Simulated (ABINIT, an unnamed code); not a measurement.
Consider CsH, space group F-43m.

The structure is cubic, space group F-43m (No. 216). Conventional cell: a = 6.685 Å, b = 6.685 Å, c = 6.685 Å, α = 90.00°, β = 90.00°, γ = 90.00°. Cs has 4 H at 2.89 Å nearest. H has 4 Cs at 2.89 Å nearest. Farther neighbours are not listed.

```xyz
2
Lattice="0.0000 3.3427 3.3427 3.3427 0.0000 3.3427 3.3427 3.3427 0.0000" Properties=species:S:1:pos:R:3 pbc="T T T"
Cs    0.0000    0.0000    0.0000
H     1.6714    1.6714    1.6714
```

Computed with ABINIT 10.8.3: DFT LDA, scalar-relativistic, plane waves, PseudoDojo norm-conserving pseudopotentials. Settings: cutoff 31 Ha, 4×4×4 k-mesh, nonlocal form Legendre, fixed occupations, acoustic sum rule “1”, chneut 1.

The structure was built from a prototype and need not be the compound's stable phase.

**Question.** What does the calculation give for the static dielectric tensor (ions relaxed, fixed cell)?

Cubic symmetry reduces a second-rank tensor to one number. Polar modes add to the electronic screening, so the static value lies above ε∞ (2.87 on average), here by 2.20. The static dielectric tensor (ions relaxed, fixed cell) is isotropic, 5.07.

Static dielectric tensor (ions relaxed, fixed cell):

```
5.07 0.00 0.00
0.00 5.07 0.00
0.00 0.00 5.07
```

Measured cost of this study's runs, whether or not they are used above (ABINIT, LDA, CsH, 2 atoms, k-mesh 4×4×4, cutoff 31 Ha), on shared hosts:

| run | hardware | wall time |
| --- | --- | --- |
| single point | 4 MPI ranks of Arm Neoverse V2 | 5.2 s |
| zone-centre linear response | 4 MPI ranks of Arm Neoverse V2 | 3.9 min |
| zone-centre analysis | 1 thread of Arm Neoverse V2 | 0.72 s |

Each time is that of one step. Some steps read the files of earlier runs, which need not all be listed here.

[Host names and launcher messages were left out of these logs when they were recorded.]

[Logs are printed without paths, hosts, clocks, repeated set-up lines and the standing remarks that a program may print on its own settings, such as how far it seeks lower states.]

[Hosts, paths, dates, database ids (printed as entryN), source tags and the programs' standing remarks are cut or masked in the printed files.]
